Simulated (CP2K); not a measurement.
Two runs for the F K edge of trifluoroethylene. Run A: CP2K XAS_TDP, all-electron GAPW, PBEh(45%), aug-cc-pVDZ, TDA, no relativity. Run B differs in one setting.

First lines with a strength over 0.0015. A:

| atom | energy (eV) | states | strength, one atom |
| --- | --- | --- | --- |
| F1 (bonded to C) | 682.83 | 1 | 0.0325 |
|  | 684.03 | 1 | 0.0081 |
|  | 685.11 | 1 | 0.0045 |
|  | 686.38 | 1 | 0.0061 |
|  | 687.39 | 1 | 0.0026 |
| F4 (bonded to C) | 684.15 | 1 | 0.0275 |
|  | 684.42 | 1 | 0.0103 |
|  | 685.93 | 1 | 0.0057 |
|  | 686.68 | 1 | 0.0152 |
|  | 686.82 | 1 | 0.0017 |

B:

| atom | energy (eV) | states | strength, one atom |
| --- | --- | --- | --- |
| F1 (bonded to C) | 689.29 | 1 | 0.0322 |
|  | 690.49 | 1 | 0.0080 |
|  | 691.57 | 1 | 0.0044 |
|  | 692.84 | 1 | 0.0060 |
|  | 693.85 | 1 | 0.0026 |
| F4 (bonded to C) | 690.68 | 1 | 0.0272 |
|  | 690.96 | 1 | 0.0102 |
|  | 692.47 | 1 | 0.0056 |
|  | 693.22 | 1 | 0.0151 |
|  | 693.36 | 1 | 0.0017 |

Which was it: GW2X switched on, the functional, scalar relativity switched on, the basis?

GW2X switched on. GW2X shifts an atom's lines together and keeps their spacings. Against PBEh(45%) in aug-cc-pVDZ, the leading lines move by +6.46 eV (F1, to 689.29) and +6.53 eV (F4, to 690.68).

What the underlying runs cost (CP2K, core-level spectrum, PBEh(45%), all-electron, C2HF3, 6 atoms, basis aug-cc-pVDZ): 2 runs, 13 to 14 s each, on 2 threads of Arm Neoverse V2, shared host.

[Hosts, paths, dates, database ids (printed as entryN), source tags and the programs' standing remarks are cut or masked in the printed files.]
